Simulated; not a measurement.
# Phonons of Au-Ir stack of (111) layers

Question: is the lattice of Au-Ir stack of (111) layers stable, and if so, what are its coupling constant and resistivity?

Program: an electronic-structure code. Level of theory: DFT PBE, scalar-relativistic, plane waves, PAW; PAW set soft_1. Results are calculated unless marked as measured.

This is a report of a sequence of runs, with most program output left out.

### Step 1. Starting point

The cell holds 2 atoms: 1 Au and 1 Ir. Its edges and angles: a = 2.715 Å, b = 2.715 Å, c = 13.217 Å, α = 90.0°, β = 90.0°, γ = 120.0°. Vacuum lies along c.

### Step 2. Rough relaxation

Large forces or a large pressure at the start call for a first relaxation with loose thresholds.

File input.yaml:

```yaml
crystal:
  lattice:
    - [2.71529, 0.0, 0.0]
    - [-1.35765, 2.35151, 0.0]
    - [0.0, 0.0, 13.21703]
  atoms:
    - { symbol: Au, position: [0.0, 0.0, 0.41612995] }
    - { symbol: Ir, position: [0.33333333, 0.66666667, 0.58387005] }
  periodic: [true, true, false]
kpoints:
  mp_grid: { grid: [9, 9, 1] }
hamiltonian:
  xc: pbe
  pseudopotentials: { kind: paw, paw: { folder: soft_1 } }
scf:
  occupations: { method: gaussian, width: 0.1 }
output:
  forces: true
  stress: true
  eigenvalues: true
relax:
  adjacent_minimum: "off"
  f_tol: 0.05
  max_steps: 80
  cell: { stress_2d_tol: 0.02 }
```

Started as:

```
dft run input.yaml --threads 4 --pin off --max-ram 20480MiB --backend cpu --events-out ev --progress --plain --runs-dir out
```

Wall time 14 s (4 threads of Arm Neoverse V1, shared host); peak memory 0.46 GiB; 51 s of CPU time.

The steps of the relaxation:

```csv
step,energy less that of the first step (eV),largest force component (eV/Å),volume (Å³)
1,0.0000,1.7831,180.28
2,-0.1583,0.3584,182.87
3,-0.2041,0.1574,178.48
4,-0.2090,0.0166,177.06
5,-0.2093,0.0094,177.39
6,-0.2093,0.0008,177.57
7*,-0.2090,0.0008,177.57
```

Relaxation steps marked * repeat the geometry before them on a plane-wave basis chosen anew for their cell, so energy and pressure can jump there.

The run keeps the 6 symmetry operations that it works with, so distortions that break them were not tested.

```csv
cell as run,before,after,change
a (Å),2.715,2.695,-0.8 %
b (Å),2.715,2.695,-0.8 %
```

The atoms that moved most (Å, along periodic axes as changes of fractional coordinates times the final cell, across vacuum about the mean position):

```csv
atom,dx,dy,dz,length
Au1,0.000,0.000,-0.153,0.153
Ir2,0.000,0.000,0.153,0.153
```

The relaxed structure:

```
Au Ir
1.0
     2.69481    0.00000    0.00000
    -1.34741    2.33377    0.00000
     0.00000    0.00000   28.23405
Au Ir
1 1
Direct
  0.00000 0.00000 0.18939
  0.33333 0.66667 0.27873
```

Numbers from this step:

| Item | Value |
| --- | --- |
| metallic on mesh | yes |
| gap on the k-mesh | 0 eV |

The relaxation ends with a largest force component of 7.9e-4 eV/Å.

### Step 3. Relaxing cell and atoms

The structure is brought to rest under this functional.

File input.yaml:

```yaml
crystal:
  lattice:
    - [2.6948076527, 2.865e-06, 0.0]
    - [-1.3474063075, 2.3337704531, 0.0]
    - [0.0, 0.0, 28.2340518678]
  atoms:
    - { symbol: Au, position: [0.0, 0.0, 0.1893929885] }
    - { symbol: Ir, position: [0.3333333333, 0.6666666667, 0.278730753] }
  periodic: [true, true, false]
kpoints:
  mp_grid: { grid: [12, 12, 1] }
hamiltonian:
  xc: pbe
  pseudopotentials: { kind: paw, paw: { folder: soft_1 } }
scf:
  occupations: { method: gaussian, width: 0.1 }
output:
  forces: true
  stress: true
  eigenvalues: true
  write_density: true
  write_potential: true
  elf: true
  volumetric_format: npy
relax:
  adjacent_minimum: "off"
  f_tol: 0.005
  max_steps: 80
  cell: { stress_2d_tol: 0.02 }
```

Run time: 16 s. Hardware: 4 threads; peak memory 0.48 GiB; 59 s of CPU time.

The steps of the relaxation:

```csv
step,energy less that of the first step (eV),largest force component (eV/Å),volume (Å³)
1,0.0000,0.0291,177.57
2,0.0000,0.0397,177.84
3,-0.0001,0.0087,178.28
4,-0.0002,0.0002,177.94
5,-0.0003,0.0002,177.94
```

The log counts 1 steps on a newly chosen plane-wave basis, not all of them marked here; energy and pressure can jump at such steps.

```csv
cell as run,before,after,change
a (Å),2.695,2.698,+0.1 %
b (Å),2.695,2.698,+0.1 %
```

The relaxed structure:

```xyz
2
Lattice="2.6976 0.0000 0.0000 -1.3488 2.3362 0.0000 0.0000 0.0000 28.2341" Properties=species:S:1:pos:R:3
Au    0.0000    0.0000    5.3546
Ir    0.0000    1.5575    7.8624
```

Valence density in the ca plane at fractional y = 0.667, with atoms of Ir within 0.2 Å of it. It is the smooth field of the valence electrons, not physical close to the nuclei.

Ten steps, logarithmic in the rise over the least value, from '0' (0.0 e/Å³) to '9' (8.8 e/Å³), each cell a mean:
```
00000000000135675322344321000000000000000000
00000000000135675322344321000000000000000000
00000000000124554323566531000000000000000000
00000000000123443234788742100000000000000000
00000000000112332236899863100000000000000000
00000000000112332236899863100000000000000000
00000000000123443235799752100000000000000000
00000000000124554323566531000000000000000000
```
Columns run along c (16.0 Å, from fractional 0.00 to 0.57 of the cell), rows up along a (2.7 Å). Atoms in or near the plane, at fractional coordinates: Ir at (0.28, 0.33).

ELF in the ca plane at fractional y = 0.667, with atoms of Ir within 0.2 Å of it. It is the smooth field of the valence electrons, not physical close to the nuclei.

Ten even steps from '0' (0.00) to '9' (0.58), each cell a mean:
```
00000000012346776433455554210000000000000000
00000000012346776433455554210000000000000000
00000000012345665334566554210000000000000000
00000000001234443345899864310000000000000000
00000000001233333357988974321000000000000000
00000000001233433357988974321000000000000000
00000000001234443346899864310000000000000000
00000000012345655334577654210000000000000000
```
Columns run along c (16.0 Å, from fractional 0.00 to 0.57 of the cell), rows up along a (2.7 Å). Atoms in or near the plane, at fractional coordinates: Ir at (0.28, 0.33).

Electrostatic potential energy in the ca plane at fractional y = 0.667, with atoms of Ir within 0.2 Å of it. With pseudopotentials it is smooth inside the atoms' cores, unlike the true potential.

Ten even steps from '0' (-57 eV) to '9' (0 eV), each cell a mean:
```
99999999999986446899888899999999999999999999
99999999999986446899888899999999999999999999
99999999999997657898644689999999999999999999
99999999999998888987200279999999999999999999
99999999999999989985000058999999999999999999
99999999999999889985000058999999999999999999
99999999999998888987200269999999999999999999
99999999999997667898633689999999999999999999
```
Columns run along c (16.0 Å, from fractional 0.00 to 0.57 of the cell; values clipped at the 3rd and 97th percentile), rows up along a (2.7 Å). Atoms in or near the plane, at fractional coordinates: Ir at (0.28, 0.33).

### Step 4. Relaxing tightly for phonons

Residual forces and stress shift phonon frequencies, so the cell is relaxed again, with tight thresholds and the mesh and smearing of this input.

input.yaml, the sections that differ from step 3:

```yaml
crystal:
  lattice:
    - [2.6976262366, 2.868e-06, 0.0]
    - [-1.3488156021, 2.3362114169, 0.0]
    - [0.0, 0.0, 28.2340518678]
  atoms:
    - { symbol: Au, position: [0.0, 0.0, 0.1896503335] }
    - { symbol: Ir, position: [0.3333333333, 0.6666666667, 0.278473408] }
  periodic: [true, true, false]
scf:
  occupations: { method: methfessel_paxton, width: 0.2 }
relax:
  adjacent_minimum: "off"
  f_tol: 0.001
  max_steps: 60
  cell: { stress_2d_tol: 0.002 }
# kpoints, hamiltonian, output: as in step 3
```

The job ended after 16 s (4 threads; peak memory 0.48 GiB).

Little changed from the start: no atom moved by 0.005 Å and no cell edge by 0.1 %.

ELF in the ca plane at fractional y = 0.667, with atoms of Ir within 0.2 Å of it. It is the smooth field of the valence electrons, not physical close to the nuclei.

Ten even steps from '0' (0.00) to '9' (0.58), each cell a mean:
```
00000000012346776433455554210000000000000000
00000000012346776433455554210000000000000000
00000000012345665334566554210000000000000000
00000000011234443345899864310000000000000000
00000000001233333357988974321000000000000000
00000000001233433357988975321000000000000000
00000000001234443346899864310000000000000000
00000000012345655334577654210000000000000000
```
Columns run along c (16.0 Å, from fractional 0.00 to 0.57 of the cell), rows up along a (2.7 Å). Atoms in or near the plane, at fractional coordinates: Ir at (0.28, 0.33).

Electrostatic potential energy in the ca plane at fractional y = 0.667, with atoms of Ir within 0.2 Å of it. With pseudopotentials it is smooth inside the atoms' cores, unlike the true potential.

Values in eV, 5 rows by 16 columns, each cell a mean:
```
  0   0   0  -1  -8 -32  -8  -7  -7  -1   0   0   0   0   0   0
  0   0   0  -1  -6 -22  -7 -19 -20  -2   0   0   0   0   0   0
  0   0   0   0  -3  -7  -6 -45 -46  -4   0   0   0   0   0   0
  0   0   0   0  -2  -6  -6 -48 -49  -4   0   0   0   0   0   0
  0   0   0  -1  -5 -17  -6 -29 -29  -2   0   0   0   0   0   0
```
Columns run along c (16.0 Å, from fractional 0.00 to 0.57 of the cell; values clipped at the 3rd and 97th percentile), rows up along a (2.7 Å). Atoms in or near the plane, at fractional coordinates: Ir at (0.28, 0.33).

Valence density in the ca plane at fractional y = 0.667, with atoms of Ir within 0.2 Å of it. It is the smooth field of the valence electrons, not physical close to the nuclei.

Ten steps, logarithmic in the rise over the least value, from '0' (0.0 e/Å³) to '9' (8.8 e/Å³), each cell a mean:
```
00000000000135675322344321000000000000000000
00000000000135675322344321000000000000000000
00000000000124554323566531000000000000000000
00000000000123443234788742100000000000000000
00000000000112332236899863100000000000000000
00000000000112332236899863100000000000000000
00000000000123443235799752100000000000000000
00000000000124554323566531000000000000000000
```
Columns run along c (16.0 Å, from fractional 0.00 to 0.57 of the cell), rows up along a (2.7 Å). Atoms in or near the plane, at fractional coordinates: Ir at (0.28, 0.33).

### Step 5. Phonons: q 2×2×1, k 8×8×1

Before any scattering is computed, the phonons show whether the structure is a minimum.

File input.yaml:

```yaml
crystal:
  lattice:
    - [2.6973485435, 2.8677e-06, 0.0]
    - [-1.3486767553, 2.3359709276, 0.0]
    - [0.0, 0.0, 28.2340518678]
  atoms:
    - { symbol: Au, position: [0.0, 0.0, 0.1896571863] }
    - { symbol: Ir, position: [0.3333333333, 0.6666666667, 0.2784665552] }
  periodic: [true, true, false]
kpoints:
  mp_grid: { grid: [8, 8, 1] }
hamiltonian:
  xc: pbe
  pseudopotentials: { kind: paw, paw: { folder: soft_1 } }
scf:
  occupations: { method: methfessel_paxton, width: 0.2 }
output:
  eigenvalues: true
phonons:
  method: dfpt
  qmesh: [2, 2, 1]
  temperatures: { t_max: 1000, t_step: 50 }
  qpath:
    path:
      - [0.0, 0.0, 0.0]
      - [0.5, 0.0, 0.0]
      - [0.33333333, 0.33333333, 0.0]
      - [0.0, 0.0, 0.0]
    npoints: 10
```

Wall time 42 s (4 threads); peak memory 0.81 GiB; 2.7 min of CPU time.

Numbers from this step:

```yaml
share_of_imaginary_modes_in_the_plain_interpolation_between_solved_wavevectors: 0.2184
highest_frequency_solved_or_plainly_interpolated: 210.1 cm⁻¹
```

Solved on the 2×2×1 mesh alone; all other wavevectors are interpolated. Phonon branches along the path, in cm⁻¹:

```csv
point,branch 1,branch 2,branch 3,branch 4,branch 5,branch 6
Γ,0,0,0,36,36,87
halfway,-39,-13,70,79,106,150
M,-59,12,50,108,147,210
halfway,-25,39,49,133,137,201
K,-19,44,99,104,177,177
halfway,-29,16,66,97,113,161
Γ,0,0,0,36,36,87
```

Lowest modes at the softest wavevector of the mesh. The modes at q = (0.500, 0.000, 0.000) (shares of kinetic energy by element, %) (negative means imaginary):

```csv
mode,frequency (cm⁻¹),Au %,Ir %
1,-59.1,0,100
2,12.3,89,11
3,50.1,10,90
4,108.1,100,0
5,146.8,2,98
6,210.1,99,1
```

Displacements in mode 1 (-59.1 cm⁻¹), the largest set to 1, in the home cell:
```
Au1 -0.04  0.06  0.00
Ir2 -0.58  1.00  0.00
```

Displacements in mode 6 (210.1 cm⁻¹), the largest set to 1, in the home cell:
```
Au1  1.00  0.58 -0.01
Ir2  0.07  0.04 -0.08
```

Among the solved wavevectors the lowest mode, translations apart, is -59.1 cm⁻¹, imaginary.

### Step 6. Lattice stability: q 3×3×1, k 9×9×1

An imaginary mode on so few k-points may come from the sampling, so the phonons are repeated with another q and k mesh.

Edit input.yaml of step 5 so:

```diff
@@ -10,3 +10,3 @@
 kpoints:
-  mp_grid: { grid: [8, 8, 1] }
+  mp_grid: { grid: [9, 9, 1] }
 hamiltonian:
@@ -20,3 +20,3 @@
   method: dfpt
-  qmesh: [2, 2, 1]
+  qmesh: [3, 3, 1]
   temperatures: { t_max: 1000, t_step: 50 }
```

The job ended after 1.7 min (4 threads; peak memory 1.1 GiB).

This step gave:

| Item | Value |
| --- | --- |
| share of imaginary modes in the plain interpolation between solved wavevectors | 0.1663 |
| highest frequency, solved or plainly interpolated | 212 cm⁻¹ |

Solved on the 3×3×1 mesh alone; all other wavevectors are interpolated. The phonon branches at the labelled points (cm⁻¹):

```csv
point,branch 1,branch 2,branch 3,branch 4,branch 5,branch 6
Γ,0,0,0,37,37,96
halfway,-11,66,69,79,113,153
M,-25,63,99,108,160,212
halfway,-29,67,121,134,159,203
K,-33,70,145,152,174,180
halfway,-12,67,82,98,123,164
Γ,0,0,0,37,37,96
```

Lowest modes at the softest wavevector of the mesh. Modes at q = (0.333, 0.333, 0.000), with each element's share of the kinetic energy (negative means imaginary):

```csv
mode,frequency (cm⁻¹),Au %,Ir %
1,-32.6,98,2
2,70.5,0,100
3,145.3,2,98
4,152.1,5,95
5,174.1,100,0
6,179.9,95,5
```

Displacements in mode 1 (-32.6 cm⁻¹), the largest set to 1, in the home cell (x, y, z of the real part, then of the imaginary part):
```
Au1 0.00 0.00 1.00 0.00 0.00 0.00
Ir2 0.00 0.09 0.00 0.09 0.00 0.00
```

Displacements in mode 5 (174.1 cm⁻¹), the largest set to 1, in the home cell (x, y, z of the real part, then of the imaginary part):
```
Au1  0.00 -1.00  0.00  1.00  0.00  0.00
Ir2  0.00  0.00  0.10  0.00  0.00  0.00
```

The modes has structure finer than the step of the table below, so its rows give means over 10 cm⁻¹, whole bins alone (the curve runs from -42.6 to 228 cm⁻¹). Peaks (cm⁻¹: height): Au -25.6: 0.043, -12.0: 0.0480, 66.2: 0.0161, 84.9: 0.0155, 108.7: 0.0217, 149.6: 0.0139, 192.1: 0.0290; Ir -12.0: 0.0234, 64.5: 0.105, 98.5: 0.0250, 158.1: 0.0411.

Phonopy on the run's constants, 21x21x1 mesh, Gaussian sigma 2.0 cm⁻¹. Modes against wavenumber; means over each step; values in 1/cm⁻¹/cell:

```csv
wavenumber (cm⁻¹),Au,Ir
-30,0.0273,7.4e-4
-20,0.0302,0.00314
-10,0.0258,0.0120
0,3.8e-4,3.5e-4
10,4.6e-4,5.3e-4
20,7.9e-4,0.00122
30,0.00127,0.00244
40,0.00324,0.00563
50,0.00462,0.00709
60,0.00902,0.0426
70,0.0133,0.0580
80,0.00971,0.0108
90,0.0117,0.0153
100,0.0185,0.0235
110,0.0183,0.0192
120,0.0134,0.0163
130,0.0116,0.0158
140,0.00996,0.0161
150,0.0101,0.0237
160,0.00799,0.0246
170,0.00775,2.9e-4
180,0.0104,1.5e-4
190,0.0223,2.8e-4
200,0.0196,1.8e-4
210,0.0115,8.3e-5
220,1.6e-4,9.0e-7
```

No LO-TO term; unit eigenvectors of the mass-weighted matrix. Modes at Γ, with each element's share of the kinetic energy:

```csv
mode,frequency (cm⁻¹),symmetry,Au %,Ir %
1,0.0,unnamed,51,49
2,0.0,unnamed,51,49
3,0.0,unnamed,51,49
4,36.9,E,49,51
5,36.9,E,49,51
6,96.5,A1,49,51
```

Displacements in mode 5 (36.9 cm⁻¹), the largest set to 1:
```
Au1 -0.90 -0.98  0.00
Ir2  0.92  1.00  0.00
```

Displacements in mode 6 (96.5 cm⁻¹), the largest set to 1:
```
Au1  0.00  0.00 -0.98
Ir2  0.00  0.00  1.00
```

Among the solved wavevectors the lowest mode, translations apart, is -32.6 cm⁻¹, imaginary.

### Step 7. Outcome

- phonon run of the rows without a label of their own: PBE, q 3×3×1, k 9×9×1
- softest mode on the q mesh: -32.6 cm⁻¹ at q = (0.333, 0.333, 0)
- highest frequency, solved or plainly interpolated: 212 cm⁻¹

The lattice is dynamically unstable at this level: a mode at q = (0.333, 0.333, 0) is imaginary, 32.6i cm⁻¹, so no harmonic coupling constant or resistivity is defined for this structure. These meshes are coarse, and single modes of a metal can move by tens of cm⁻¹ with the k mesh. The coarser mesh found an imaginary mode at another wavevector, which this mesh lacks. Spin–orbit coupling, left out here, matters for Au and Ir. The structure was built by hand as an ordered model, and its stability against other phases was not tested.

[Logs are printed without paths, hosts, clocks, repeated set-up lines and the standing remarks that a program may print on its own settings, such as how far it seeks lower states.]

[Hosts, paths, dates, database ids (printed as entryN), source tags and the programs' standing remarks are cut or masked in the printed files.]
